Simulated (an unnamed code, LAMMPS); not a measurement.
# A ladder of settings on aqueous Li+ and Br-, 4.3 mol of salt per kg of water at 280 K (202 atoms), part 2 of 2

One fixed geometry of aqueous Li+ and Br-, 4.3 mol of salt per kg of water at 280 K (202 atoms) is solved on a ladder of settings. A setting counts as converged where the r.m.s. difference of forces stays under 1 % of the r.m.s. force.

unnamed code; Kohn-Sham DFT, PBE+D3(BJ), PAW (set soft_2), plane waves.

The cell: 64 O, 128 H, 5 Li and 5 Br. The network of contacts between molecules at the start is that of the classical potential that made the cell. The density was typed from a rule of thumb and may lie off the real one at this temperature. The Brillouin zone is sampled at Γ only, in a cell whose shortest periodic width is 13 Å.

So far. Step 7 (Dispersion off): Forces differ from the reference by 2.7 meV/Å r.m.s., 0.53 % of their size; the pressure by +0.68 GPa. Step 8 (A run with a doubtful setting): The fault in the input: tetrahedra on support functions (support_functions.accuracy = "low" and scf.occupations.method = "tetrahedron"). The fix is to go back to the occupations of the reference.

### 11. Local order

Bonds and neighbours are counted at the geometry of the runs.

Density 1.24 g/cm³, 10.50 Å³ an atom.

Pair distribution functions g(r), in bins of 0.2 Å:

```csv
r (Å),total,H-H,H-O,H-Br,H-Li,O-O,O-Br
0.90,2.79,0.00,6.95,0.00,0.00,0.00,0.00
1.10,2.52,0.00,6.25,0.00,0.00,0.00,0.00
1.30,0.00,0.00,0.00,0.00,0.00,0.00,0.00
1.50,0.03,0.00,0.08,0.00,0.00,0.00,0.00
1.70,1.38,2.56,0.87,0.00,0.00,0.00,0.00
1.90,0.64,0.33,0.93,0.00,0.00,0.00,0.00
2.10,0.65,0.74,0.58,1.73,0.00,0.00,0.00
2.30,0.69,1.17,0.22,3.79,0.25,0.00,0.00
2.50,0.65,1.05,0.17,1.90,2.29,0.19,0.00
2.70,0.91,1.07,0.38,0.19,4.21,1.94,0.00
2.90,0.99,0.96,0.87,0.31,0.95,2.16,0.00
3.10,0.99,0.71,1.25,0.26,0.40,1.44,2.43
3.30,1.17,0.73,1.63,0.36,0.61,1.29,3.41
3.50,1.12,0.96,1.37,1.06,0.53,1.01,1.98
3.70,1.10,1.25,1.12,1.93,0.48,0.69,0.18
3.90,1.10,1.16,1.16,1.04,0.53,0.94,0.54
4.10,1.05,1.08,1.02,0.86,0.86,1.19,0.63
4.30,1.00,1.08,0.98,0.65,0.92,0.87,1.01
4.50,1.02,1.10,0.90,0.98,1.17,0.97,1.18
4.70,0.92,0.96,0.90,0.78,1.25,0.86,0.71
4.90,1.02,1.08,0.97,1.21,1.21,0.87,1.32
5.10,1.02,0.97,1.03,1.07,0.97,1.14,1.02
5.30,0.91,0.87,0.92,0.94,0.89,1.04,1.22
5.50,1.03,0.95,1.04,1.09,1.31,1.12,0.69
5.70,1.01,1.05,0.95,1.01,1.06,1.00,1.29
5.90,1.02,0.97,1.10,0.83,1.06,0.86,1.44
6.10,0.97,0.99,1.00,0.96,0.85,0.86,0.85
6.30,1.00,0.98,0.96,1.06,1.06,1.11,1.33
```

Bonds by pair of elements; cutoffs follow the first minimum of g(r), held within bounds set by covalent radii, and pairs that aren't listed don't count as bonded:

```csv
pair A-B,cutoff (Å),bonds,mean length (Å),spread (Å),shortest (Å),B about A,A about B
H-O,1.21,128,1,0,1,1,2
O-Li,2.38,20,2.00,0.088,1.88,0.312,4
```

How many atoms have how many bonded neighbours:

```csv
element,mean,0,1,2,3,4
Br,0,5,0,0,0,0
H,1,0,128,0,0,0
Li,4,0,0,0,0,5
O,2.31,0,0,44,20,0
```

Hydrogen bonds between water molecules (O–O under 3.5 Å, H–O···O angle under 30°):

```csv
hydrogen bonds to other water,molecules
0,3
1,10
2,9
3,22
4,18
5,2
```

First shells of the ions:

```csv
ion,count,shell,mean number
Li,5,water O within 2.7 A,4.2
Br,5,H within 3.1 A,6.6
```

By these cutoffs all H atoms have 1, all Li atoms have 4 and 69 % of O atoms have 2 bonded neighbours. The 64 water molecules hold 2.75 hydrogen bonds each to other water on average, with a mean O–O distance of 2.88 Å. Ion shells in this frame: Li 4.2 (water O within 2.7 Å), Br 6.6 (H within 3.1 Å).

Local excerpt of 13 atoms (numbers count through the whole input) about H69, which bears the longest force; x, y, z are measured from there.

```csv
atom,x,y,z,distance (Å),bonds,Löwdin charge (e),Fx,Fy,Fz (eV/Å)
H69,0.00,0.00,0.00,0.00,1,0.39,-0.23,1.23,0.96
O67,-0.27,0.81,0.53,1.00,3,-0.72,0.52,-0.68,-0.54
H68,0.45,1.03,1.18,1.63,1,0.38,-0.47,-0.76,-0.52
H50,1.39,-0.98,-1.47,2.25,1,0.39,1.10,-0.29,0.24
H168,0.18,-2.50,1.02,2.71,1,0.40,-0.28,0.29,1.09
O49,2.28,-1.16,-1.06,2.77,3,-0.73,-0.87,0.38,-0.35
O166,-0.43,-2.20,1.76,2.84,2,-0.69,0.17,-0.62,-0.60
O157,-0.50,-1.91,-2.13,2.90,2,-0.69,0.15,-0.20,0.13
Li194,-1.67,2.21,0.88,2.91,4,0.76,-0.18,0.20,-0.49
H11,-2.13,-0.84,1.85,2.94,1,0.40,-1.05,0.06,-0.43
H158,-1.12,-2.34,-1.47,2.99,1,0.38,0.21,0.16,-0.61
H51,2.83,-0.32,-1.06,3.03,1,0.36,-0.72,-0.53,-0.05
H134,-1.18,-0.36,-2.80,3.06,1,0.39,-0.37,0.15,-0.66
```

The column of bonds counts only the pairs H-O within 1.21 Å, O-Li within 2.38 Å; other neighbours, such as metal atoms beside each other in a compound, aren't counted, and periodic images can show an atom twice.

### 12. Results

| Property | Result |
| --- | --- |
| free energy per atom | -264.0511 eV/atom |
| pressure | -2.379 GPa |
| r.m.s. force component | 0.5077 eV/Å |
| gap (highest filled to lowest empty level) | 3.98 eV |
| wall time of the 5 DFT runs | 5.9 min |

**Reading.** No finished run tests a higher cutoff or a denser k-mesh on its own, so convergence there is open. Of the numerical variants, support functions high (2.4 %) and cutoff 200 eV (108 %) lie over 1 %. Among the changes of functional, dispersion, potentials or spin set against this reference, functional LDA (no dispersion) moves the forces most, by 174 meV/Å r.m.s. (34 %). At 202 atoms the run with support functions high takes roughly 21 times the time of plane waves (whose run also made extra analyses, so the like-for-like ratio is larger), in 18 SCF cycles against 9. In energy the support functions at preset levels lie below plane waves at 420 eV. Their grid holds more waves than that cutoff, so part of the difference is likely the reference's own basis error.

The highest filled and lowest empty levels differ by 3.98 eV (at Γ alone); a semilocal functional tends to put such gaps too low. In a disordered cell it changes from sample to sample and from frame to frame. With the cutoffs above, all H atoms have 1, all Li atoms have 4 and 69 % of O atoms have 2 bonded neighbours. The 64 water molecules hold 2.75 hydrogen bonds each to other water on average, with a mean O–O distance of 2.88 Å.

What to keep in mind: The force components of 0.51 eV/Å r.m.s. hold both thermal displacement and the mismatch between the potential that made the cell and DFT, above all in bond lengths inside molecules. The pressure of -2.4 GPa is that of one thermal frame, in which the classical model's bond lengths enter as well as the volume, without the kinetic term and with the strain of bonds inside molecules.

Wall times in the study that this comes from, which may hold more runs than are used here (Li5H128Br5O64, 202 atoms), on shared hosts:

| program | run | level | k-mesh | cutoff | hardware | wall time |
| --- | --- | --- | --- | --- | --- | --- |
| unnamed code | SCF and DOS | PBE+D3(BJ) | 1×1×1 | 420 eV | 8 threads of Intel Xeon Platinum 8488C (Sapphire Rapids) | 15 s |
| unnamed code | SCF and DOS | LDA | 1×1×1 | 420 eV | 8 threads of Intel Xeon Platinum 8488C (Sapphire Rapids) | 14 s |
| unnamed code | SCF and DOS | PBE+D3(BJ), high-accuracy support functions | 1×1×1 | 631 eV | 8 threads of Intel Xeon Platinum 8488C (Sapphire Rapids) | 5.1 min |
| unnamed code | SCF and DOS (altered settings) | PBE+D3(BJ) | 1×1×1 | 200 eV | 8 threads of Intel Xeon Platinum 8488C (Sapphire Rapids) | 7.1 s |
| unnamed code | SCF and DOS | PBE | 1×1×1 | 420 eV | 8 threads of Intel Xeon Platinum 8488C (Sapphire Rapids) | 12 s |

[Logs are printed without paths, hosts, clocks, repeated set-up lines and the standing remarks that a program may print on its own settings, such as how far it seeks lower states.]

[Hosts, paths, dates, database ids (printed as entryN), source tags and the programs' standing remarks are cut or masked in the printed files.]
